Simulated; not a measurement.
# Band gap of RuIBr (1T monolayer (Janus)) from density functionals to GW

Aim: the gap of RuIBr (1T monolayer (Janus)) at several levels of theory on one structure, with the time that each takes.

Method: density functionals, hybrids and G0W0, plane waves, PAW.

## (1) The starting structure

The cell holds 3 atoms: 1 Ru, 1 Br and 1 I. Its edges and angles: a = 3.905 Å, b = 3.905 Å, c = 28.700 Å, α = 90.0°, β = 90.0°, γ = 120.0°. Vacuum lies along c.

The structure was relaxed with PBE. The runs that relaxed it are not among those shown. Spin-orbit coupling is left out unless a step names it. The default PAW set here is soft_2. Its files were made with PBE. The Coulomb interaction is cut off across the vacuum.

## (2) PBE on the 6×6×1 mesh

Levels along a band path and on the mesh show where this functional puts the band edges.

This step: DFT, PBE, plane waves, PAW.

Contents of input.yaml:

```yaml
crystal:
  lattice:
    - [3.9048318682, 0.0, 0.0]
    - [-1.9524159341, 3.3816835953, 0.0]
    - [0.0, 0.0, 28.7]
  atoms:
    - { symbol: Ru, position: [0.0, 0.0, 0.4991747344] }
    - { symbol: Br, position: [0.3333333333, 0.6666666667, 0.547480583] }
    - { symbol: I, position: [0.6666666667, 0.3333333333, 0.452519417] }
  periodic: [true, true, false]
kpoints:
  mp_grid: { grid: [6, 6, 1] }
  band_path:
    path:
      - [0, 0, 0]
      - [0.5, 0, 0]
      - [0.3333333333333, 0.3333333333333, 0]
      - [0, 0, 0]
    npoints: 10
hamiltonian:
  xc: pbe
scf:
  occupations: { method: fermi_dirac, width: 0.02 }
  n_extra_bands: 5
output:
  eigenvalues: true
  write_density: true
  write_potential: true
  elf: true
  volumetric_format: npy
```

Started as:

```bash
$ dft run input.yaml --threads 8 --pin off --max-ram 13824MiB --backend cpu --events-out ev --progress --plain --runs-dir out
```

Numbers of over 12 decimals in the logs are rounded to 6 here.

The program printed:

```text
scf.n_extra_bands = 5 over 20 filled bands (N_el = 40.0): the run solves 25 bands
Engine: dft, aarch64-unknown-linux-gnu
Pseudopotentials: kind: paw
Pseudopotential: Ru, paw, valence charge 16, recommended cutoff 420 eV (normal), Ru.paw
Pseudopotential: Br, paw, valence charge 7, recommended cutoff 420 eV (normal), Br.paw
Pseudopotential: I, paw, valence charge 17, recommended cutoff 420 eV (normal), I.paw
Functional definition: PBE
  parameter kappa = 0.804
  parameter beta = 0.066725
  exchange = pbe_x(kappa = kappa, mu = beta*pi^2/3)
  correlation = pbe_c(beta = beta)
Crystal: 3 atoms, lattice volume = 378.981 Å³
Basis set: ecut = 420 eV, 7487 PW (Γ)
Bands: 25, of which v1, the nominal top of the filled ones, is band 20 counted from 1 (19 counted from 0)
Symmetry: 6 space group operations
Space group: P3m1 (ITA 156), of the structure as read, at distance tolerance 7.2e-5 Å
k-points: 7 of 36 (time reversal used)
Non-local potential: Ru, projectors of the file, l = 0: 3, l = 1: 2, l = 2: 2, l = 3: 1
Non-local potential: Br, projectors of the file, l = 0: 2, l = 1: 2, l = 2: 2
Non-local potential: I, projectors of the file, l = 0: 2, l = 1: 2, l = 2: 2, l = 3: 2
PAW form: soft (Blöchl's): semilocal exchange-correlation on the pseudo side does not see the compensation charge
PAW one-centre angular grid: Ru, 590 points (default); XC on 64 Gauss nodes
PAW one-centre angular grid: Br, 110 points (default); XC on 64 Gauss nodes
PAW one-centre angular grid: I, 590 points (default); XC on 64 Gauss nodes
Initial density: superposition of atomic densities (neutral atoms: chi_scale 0, normalization atom), corrected by the library's trained network
Initial wavefunctions: pseudopotential atomic-orbital guess
Functional: x = pbe(κ = 0.804, μ = 0.219515), c = pbe(β = 0.066725)
SCF iter   1: F=—  HF=-16174.848214 eV  |F-HF|=—  |Δ(HF+E_count)|=         —  Δρ=1.74e-3  dr2=1.14e-2  ethr=1.77e-3  ⟨swp⟩=16.4  Hψ=1497  notcnv=0
preconditioner: auto → Resta (q_TF=auto, 1.876 Å⁻¹)  ε∞=2.0  [insulator: Δε(μ)=1.241 eV  Ē_g=8.828 eV  σ=0.020 eV  W_gap=1.00  n_scr=34 (ndim 8)  ℏωp=8.9 eV  f_vac=0.772  D(μ)=0.00/eV (n_scr^D=0)  ε∞_Penn≈2.0  vacuum switching on, ρ_ref=5.7e-3 e/Å³]
SCF iter   2: F=—  HF=-16174.849915 eV  |F-HF|=—  |Δ(HF+E_count)|=   1.70e-3  Δρ=1.02e-3  dr2=7.37e-3  ethr=2.86e-5  ⟨swp⟩=4.9  Hψ=533  notcnv=0  defer=7
SCF iter   3: F=—  HF=-16174.849125 eV  |F-HF|=—  |Δ(HF+E_count)|=   7.90e-4  Δρ=4.56e-4  dr2=6.41e-4  ethr=1.84e-5  ⟨swp⟩=2.9  Hψ=265  notcnv=0  defer=7
SCF iter   4: F=—  HF=-16174.849609 eV  |F-HF|=—  |Δ(HF+E_count)|=   4.84e-4  Δρ=1.67e-4  dr2=1.91e-4  ethr=1.60e-6  ⟨swp⟩=3.3  Hψ=319  notcnv=0  defer=7
SCF iter   5: F=—  HF=-16174.849698 eV  |F-HF|=—  |Δ(HF+E_count)|=   8.92e-5  Δρ=8.64e-5  dr2=4.07e-5  ethr=4.78e-7  ⟨swp⟩=3.0  Hψ=310  notcnv=0  defer=7
SCF iter   6: F=—  HF=-16174.849845 eV  |F-HF|=—  |Δ(HF+E_count)|=   1.47e-4  Δρ=3.19e-5  dr2=2.98e-6  ethr=1.02e-7  ⟨swp⟩=3.1  Hψ=347  notcnv=0  defer=7
SCF iter   7: F=—  HF=-16174.849855 eV  |F-HF|=—  |Δ(HF+E_count)|=   9.54e-6  Δρ=9.82e-6  dr2=4.18e-7  ethr=7.44e-9  ⟨swp⟩=3.3  Hψ=315  notcnv=0  defer=7
SCF iter   8: F=-16174.849856 eV  HF=-16174.849856 eV  |F-HF|=2.17e-8  |Δ(HF+E_count)|=   1.03e-6  Δρ=1.71e-6  dr2=1.15e-8  ethr=2.50e-10  ⟨swp⟩=15.1  Hψ=696  notcnv=0
SCF 1 converged in 8 iterations: F = -16174.849856 eV  dr2 = 1.15e-8
[...]
NSCF: frozen V_eff on 31 k-points
WARN: The output density's exchange-correlation potential varies sharply where the density is thin. Do not read a vacuum level from v_tot or v_xc, or from such a field of the output density. On a cell that repeats whose density bears no net charge and no dipole along the vacuum's axis use v_es (v_loc + v_h of the components); under efield.dipole_correction with no amplitude use v_es + v_field, which holds any externa [...]
SCF converged after 8 iterations
Free energy (F): -16174.849856 eV
Harris-Foulkes:  -16174.849856 eV  (|F-HF|=2.17e-8)
Internal energy: -16174.849856 eV  (E = F + TS)
E sigma→0 (E₀):  -16174.849856 eV
Fermi energy:    -4.145937 eV
--- Per-component energies (eV) ---
  E_band       = -1154.551312
  E_kinetic    = 838.728545
  E_local      = -68521.259446  (includes V_loc(G=0)·N_el)
  E_nonlocal   = 326.665181
  E_hartree    = 33661.922895
  E_xc         = -581.562228
  E_vxc        = -469.459337  (∫ρ·V_xc dr)
  E_paw        = -10526.058536  (= ΣΔE_a)
  E_vpaw       = -653.070166  (= ΣTr[D̂ρ^β])
  E_aug_tail   = -0.000180  (compensation charges beyond the density's cutoff)
  E_ewald      = 28626.713913
  E_smearing   = -0.000000  (= −TS)
  E_closure    = 0.000000  (closes the sum)
  Σ components = -16174.849856   (vs F -16174.849856, Δ=0.00e0)
--- Band table (eV; the first three rows and the last of 7) ---
  k-point 0: bands = [... 16 lower, -6.7586, -5.8625, -5.8625, -4.9676, -2.6725, -2.6725, -1.3232 (-1.3236°), -0.4472, ... 1 higher]
  k-point 1: bands = [... 16 lower, -6.8797, -5.6717, -5.3487, -4.7819, -3.4731, -2.9134, -0.7533 (-0.7546°), 0.0470, ... 1 higher]
  k-point 2: bands = [... 16 lower, -7.3021, -5.7085, -5.1770, -4.8981, -3.3956, -2.9728, -0.3141 (-0.3142°), 0.5729, ... 1 higher]
  k-point 6: bands = [... 16 lower, -8.2748, -5.5537, -5.0036, -4.9598, -3.5270, -3.2158, 0.9055, 1.4495, ... 1 higher]
  ° read free of the cell's end (the report's vacuum.weakly_bound_levels)
```

Elapsed: 3.8 s, on 8 threads of Arm Neoverse V1, shared host; peak memory 0.81 GiB.

This step gave:

| Quantity | Value |
| --- | --- |
| filled bands | 20 |
| gap | 1.147 eV |
| valence top at | k = (0.200, 0.000, 0.000) |
| conduction bottom at | k = (0.250, 0.000, 0.000) |
| least direct gap | 1.165 eV |
| cell height | 28.70 Å |
| thickness between outer atoms | 2.725 Å |
| ionisation potential (top face) | 5.182 eV |
| electron affinity (top face) | 4.034 eV |

Over mesh and path the gap is 1.147 eV, from k = (0.200, 0.000, 0.000) to k = (0.250, 0.000, 0.000). The least direct gap found is 1.165 eV, at k = (0.250, 0.000, 0.000). On the 6×6×1 mesh alone the same run gives 1.255 eV, so that mesh misses an edge of PBE: 1.255 − 1.147 = +0.108 eV. The program's warnings for this run: xc potential rough in thin density.

## (3) PBE+SOC on the 6×6×1 mesh

This run has two-component orbitals with spin-orbit coupling.

This step: DFT, PBE with spin-orbit coupling, plane waves, PAW.

input.yaml: that of step 2 with these lines changed.

```diff
@@ -23,8 +23,7 @@
   occupations: { method: fermi_dirac, width: 0.02 }
-  n_extra_bands: 5
+  n_extra_bands: 10
+magnetization:
+  noncollinear: true
+  spin_orbit: true
 output:
   eigenvalues: true
-  write_density: true
-  write_potential: true
-  elf: true
-  volumetric_format: npy
```

The program printed:

```text
[...]
non-collinear run that drives no moment, with spin-orbit: no starting moment large enough to seed its density (crystal.atoms[].spin), no starting occupations that ask for one, no magnetisation constraint and no magnetic field, so the semilocal B_xc is pinned to zero
Crystal: 3 atoms, lattice volume = 378.981 Å³
Basis set: ecut = 420 eV, 7487 PW (Γ)
Bands: 50, of which v1, the nominal top of the filled ones, is band 40 counted from 1 (39 counted from 0)
Symmetry: 6 space group operations + 6 with time reversal
[...]
k-points: 7 of 36 (time reversal used)
Projection manifold: j_resolved (fully-relativistic pseudo-atomic orbitals)
[...]
SCF iter   1: F=—  HF=-16180.067797 eV  |F-HF|=—  |Δ(HF+E_count)|=         —  Δρ=2.74e-2  dr2=1.29e0  dr2_m=0.00e0 (ungated)  ethr=3.10e-3  |M|=0.00e0 ∫|m|=0.00e0 μB  |m|>n=0.0e0 m-floor=0.0e0 τ_xc=0.0e0  β_m=0.30  ⟨swp⟩=22.7  Hψ=2953  notcnv=0
[...]
Magnetization: |M| = 0.0000 μB,  M = (+0.0000, +0.0000, +0.0000) μB
Absolute magnetization: 0.0000 μB (∫|m|)
  site 0: m = (+0.0000, +0.0000, +0.0000) μB, |m| = 0.0000 μB  (R = 1.08 Å)
  site 1: m = (+0.0000, +0.0000, +0.0000) μB, |m| = 0.0000 μB  (R = 1.09 Å)
  site 2: m = (+0.0000, +0.0000, +0.0000) μB, |m| = 0.0000 μB  (R = 1.08 Å)
Free energy (F): -16179.813820 eV
[...]
Internal energy: -16179.813820 eV  (E = F + TS)
E sigma→0 (E₀):  -16179.813820 eV
Fermi energy:    -4.126029 eV
[...]
--- Band table (eV; the first three rows and the last of 7) ---
  k-point 0: bands = [... 36 lower, -5.8533, -5.8533, -4.9470, -4.9470, -2.7925, -2.7925, -2.5412, -2.5412, ... 6 higher]
  k-point 1: bands = [... 36 lower, -5.3551, -5.3449, -4.7743, -4.7347, -3.4746, -3.4631, -2.9146, -2.8923, ... 6 higher]
  k-point 2: bands = [... 36 lower, -5.1981, -5.1980, -4.8777, -4.8447, -3.3933, -3.3903, -2.9703, -2.9527, ... 6 higher]
  k-point 6: bands = [... 36 lower, -5.1069, -5.0009, -4.8961, -4.8851, -3.5292, -3.5084, -3.2380, -3.1812, ... 6 higher]
  ° read free of the cell's end (the report's vacuum.weakly_bound_levels)
[key lines of the parts left out:]
SCF converged after 10 iterations
```

Elapsed: 21 s, on 8 threads; peak memory 2.1 GiB; 2.7 min of CPU time.

This step gave:

| Quantity | Value |
| --- | --- |
| filled bands | 40 |
| gap | 1.105 eV |
| valence top at | k = (0.200, 0.000, 0.000) |
| conduction bottom at | k = (0.250, 0.000, 0.000) |
| least direct gap | 1.120 eV |
| cell height | 28.70 Å |
| thickness between outer atoms | 2.725 Å |
| ionisation potential (top face) | 5.139 eV |
| electron affinity (top face) | 4.034 eV |

Over mesh and path the gap is 1.105 eV, from k = (0.200, 0.000, 0.000) to k = (0.250, 0.000, 0.000). The least direct gap found is 1.120 eV, at k = (0.250, 0.000, 0.000). On the 6×6×1 mesh alone the same run gives 1.205 eV, so that mesh misses an edge of PBE+SOC: 1.205 − 1.105 = +0.100 eV. PBE+SOC against PBE: 1.105 − 1.147 = −0.042 eV, with the same mesh, set of files (read in its fully relativistic form for the spin-orbit run) and cutoff, and both edges at the same k points.

## (4) r2SCAN on the 6×6×1 mesh

r2SCAN is a meta-GGA: it depends on the kinetic-energy density as well as on the density and its gradient.

This step: DFT, r2SCAN, plane waves, PAW.

Contents of input.yaml:

```yaml
crystal:
  lattice:
    - [3.9048318682, 0.0, 0.0]
    - [-1.9524159341, 3.3816835953, 0.0]
    - [0.0, 0.0, 28.7]
  atoms:
    - { symbol: Ru, position: [0.0, 0.0, 0.4991747344] }
    - { symbol: Br, position: [0.3333333333, 0.6666666667, 0.547480583] }
    - { symbol: I, position: [0.6666666667, 0.3333333333, 0.452519417] }
  periodic: [true, true, false]
kpoints:
  mp_grid: { grid: [6, 6, 1] }
  band_path:
    path:
      - [0.0, 0.0, 0.0]
      - [0.5, 0.0, 0.0]
      - [0.3333333333, 0.3333333333, 0.0]
      - [0.2, 0.0, 0.0]
      - [0.25, 0.0, 0.0]
    npoints: 1
hamiltonian:
  xc: r2scan
scf:
  occupations: { method: fixed }
  n_extra_bands: 5
output:
  eigenvalues: true
  write_density: true
  write_potential: true
  elf: true
  volumetric_format: npy
```

The program printed:

```text
[...]
Crystal: 3 atoms, lattice volume = 378.981 Å³
Basis set: ecut = 500 eV, 9615 PW (Γ), exchange–correlation on 120×120×864 points (64 copies of the dense FFT grid, shifted against one another)
Bands: 25, of which v1, the nominal top of the filled ones, is band 20 counted from 1 (19 counted from 0)
Symmetry: 6 space group operations
[...]
k-points: 7 of 36 (time reversal used)
[...]
k-point 1: bands = [... 16 lower, -7.2301, -6.0144, -5.7254, -5.1380, -3.4449, -2.9128, -0.3244 (-0.3324°), 0.4166, ... 1 higher]
  k-point 2: bands = [... 16 lower, -7.6616, -6.0299, -5.5778, -5.2830, -3.3551, -2.9640, -0.0176 (-0.0176°), 0.9268, ... 1 higher]
  k-point 6: bands = [... 16 lower, -8.6226, -5.9586, -5.3866, -5.3540, -3.5098, -3.1616, 1.1545, 1.8087, ... 1 higher]
  ° read free of the cell's end (the report's vacuum.weakly_bound_levels)
[key lines of the parts left out:]
SCF converged after 9 iterations
Free energy (F): -16212.031338 eV
Fermi energy:    -5.138043 eV
```

It took 4.8 s on 8 threads; peak memory 1.4 GiB.

This step gave:

```yaml
gap: 1.548 eV
valence_top_at: k = (0.200, 0.000, 0.000)
conduction_bottom_at: k = (0.250, 0.000, 0.000)
least_direct_gap: 1.573 eV
ionisation_potential_top_face: 5.555 eV
electron_affinity_top_face: 4.008 eV
```

Over mesh and listed points the gap is 1.548 eV, from k = (0.200, 0.000, 0.000) to k = (0.250, 0.000, 0.000). The least direct gap found is 1.573 eV, at k = (0.250, 0.000, 0.000). On the 6×6×1 mesh alone the same run gives 1.628 eV, so that mesh misses an edge of r2SCAN: 1.628 − 1.548 = +0.080 eV. r2SCAN against PBE: 1.548 − 1.147 = +0.401 eV. The runs also differ in plane-wave cutoff (420 eV and 500 eV), so how much of this comes from the functional alone is not known. The program's warnings for this run: xc potential rough in thin density.

## (5) HSE06 on the 3×3×1 mesh

HSE06 mixes in a quarter of exact exchange at short range.

This step: DFT, HSE06, plane waves, PAW.

input.yaml: that of step 4 with these lines changed.

```diff
@@ -11,3 +11,3 @@
 kpoints:
-  mp_grid: { grid: [6, 6, 1] }
+  mp_grid: { grid: [3, 3, 1] }
   band_path:
@@ -21,3 +21,3 @@
 hamiltonian:
-  xc: r2scan
+  xc: hse06
 scf:
@@ -25,2 +25,3 @@
   n_extra_bands: 5
+  convergence: { dr2_threshold: 1.0e-10 }
 output:
```

The program printed:

```text
[...]
exact exchange: scf.exx.singularity resolves to wigner_seitz, which cuts the screened interaction at the faces of the exchange supercell's Wigner-Seitz cell, so that each pair interacts once, at the shortest of its separations (the periodic images that this leaves out come, for a point-like exchange hole, to about 0.001 eV on a filled level). The cut falls within the interaction's reach, and what an exchange supercel [...]
[...]
Internal energy: -16183.852361 eV  (E = F + TS)
E sigma→0 (E₀):  -16183.852361 eV
Fermi energy:    -6.069123 eV
[...]
--- Band table (eV) ---
  k-point 0: bands = [... 16 lower, -7.4602, -7.0094, -7.0094, -6.0691, -2.2356, -2.2356, -1.0642, -0.2666, ... 1 higher]
  k-point 1: bands = [... 16 lower, -8.0797, -6.7646, -6.3857, -6.0734, -2.9049, -2.4668, -0.0098, 0.8231, ... 1 higher]
  k-point 2: bands = [... 16 lower, -9.0474, -6.8733, -6.1726, -6.1572, -3.0505, -2.6342, 1.3257, 1.8284, ... 1 higher]
  the weakly bound empty levels are not read free of the cell's end (exact_exchange)
[key lines of the parts left out:]
Free energy (F): -16183.852361 eV
```

Elapsed: 33 s, on 8 threads; peak memory 1.2 GiB.

This step gave:

```yaml
gap: 2.677 eV
valence_top_at: k = (0.200, 0.000, 0.000)
conduction_bottom_at: k = (0.250, 0.000, 0.000)
least_direct_gap: 2.687 eV
ionisation_potential_top_face: 6.243 eV
electron_affinity_top_face: 3.567 eV
exact_exchange_fraction: 0.25
```

Over mesh and listed points the gap is 2.677 eV, from k = (0.200, 0.000, 0.000) to k = (0.250, 0.000, 0.000). The least direct gap found is 2.687 eV, at k = (0.200, 0.000, 0.000). On the 3×3×1 mesh alone the same run gives 3.019 eV, so that mesh misses an edge of HSE06: 3.019 − 2.677 = +0.342 eV. HSE06 against PBE: 2.677 − 1.147 = +1.530 eV. The runs also differ in mesh (6×6×1 and 3×3×1), so how much of this comes from the functional alone is not known. The program's warnings for this run: xc potential rough in thin density.

## (6) PBE0 on the 3×3×1 mesh

PBE0 mixes in a quarter of exact exchange at all distances.

This step: DFT, PBE0, plane waves, PAW.

input.yaml: that of step 5 with these lines changed.

```diff
@@ -21,3 +21,3 @@
 hamiltonian:
-  xc: hse06
+  xc: pbe0
 scf:
@@ -25,3 +25,2 @@
   n_extra_bands: 5
-  convergence: { dr2_threshold: 1.0e-10 }
 output:
```

The program printed:

```text
[...]
Crystal: 3 atoms, lattice volume = 378.981 Å³
Basis set: ecut = 420 eV, 7487 PW (Γ)
Bands: 25, of which v1, the nominal top of the filled ones, is band 20 counted from 1 (19 counted from 0)
Symmetry: 6 space group operations
[...]
k-points: 3 of 9 (time reversal used)
[...]
SCF iter   1: F=—  HF=-16174.870122 eV  |F-HF|=—  |Δ(HF+E_count)|=         —  Δρ=2.10e-3  dr2=9.51e-3  ethr=1.77e-3  ⟨swp⟩=16.0  Hψ=412  notcnv=0
[...]
Internal energy: -16182.397404 eV  (E = F + TS)
E sigma→0 (E₀):  -16182.397404 eV
Fermi energy:    -6.475862 eV
[...]
--- Band table (eV) ---
  k-point 0: bands = [... 16 lower, -7.8326, -7.4187, -7.4187, -6.4759, -1.8721, -1.8721, -0.7911, -0.0655, ... 1 higher]
  k-point 1: bands = [... 16 lower, -8.4619, -7.1726, -6.7950, -6.4810, -2.5368, -2.0959, 0.3207, 1.0658, ... 1 higher]
  k-point 2: bands = [... 16 lower, -9.4474, -7.2942, -6.5814, -6.5669, -2.6810, -2.2567, 1.6897, 2.1833, ... 1 higher]
  the weakly bound empty levels are not read free of the cell's end (exact_exchange)
[key lines of the parts left out:]
Free energy (F): -16182.397404 eV
```

Run time: 34 s. Hardware: 8 threads; peak memory 1.2 GiB.

Numbers from this step:

```yaml
gap: 3.388 eV
valence_top_at: k = (0.200, 0.000, 0.000)
conduction_bottom_at: k = (0.200, 0.000, 0.000)
least_direct_gap: 3.388 eV
ionisation_potential_top_face: 6.627 eV
electron_affinity_top_face: 3.239 eV
exact_exchange_fraction: 0.25
```

Over mesh and listed points the gap is 3.388 eV, direct, at k = (0.200, 0.000, 0.000). On the 3×3×1 mesh alone the same run gives 3.795 eV, so that mesh misses an edge of PBE0: 3.795 − 3.388 = +0.407 eV. PBE0 against HSE06: 3.388 − 2.677 = +0.711 eV. Mesh, set of files and cutoff are the same, but the conduction bottom lies at another k point, so this need not be the shift of one pair of states. The program's warnings for this run: xc potential rough in thin density.

(Part 1 of 2 ends here.)

[Paths, hosts, dates, memory and timing lines, banners, echoed tables and standing remarks are left out of the program output.]

[Logs are printed without paths, hosts, clocks, repeated set-up lines and the standing remarks that a program may print on its own settings, such as how far it seeks lower states.]

[Runs of the session that timed out or met a known fault of the program may be left out.]

[Cells called generated may have been cut or substituted from an entry of the Crystallography Open Database or the Materials Project.]

[Hosts, paths, dates, database ids (printed as entryN), source tags and the programs' standing remarks are cut or masked in the printed files.]
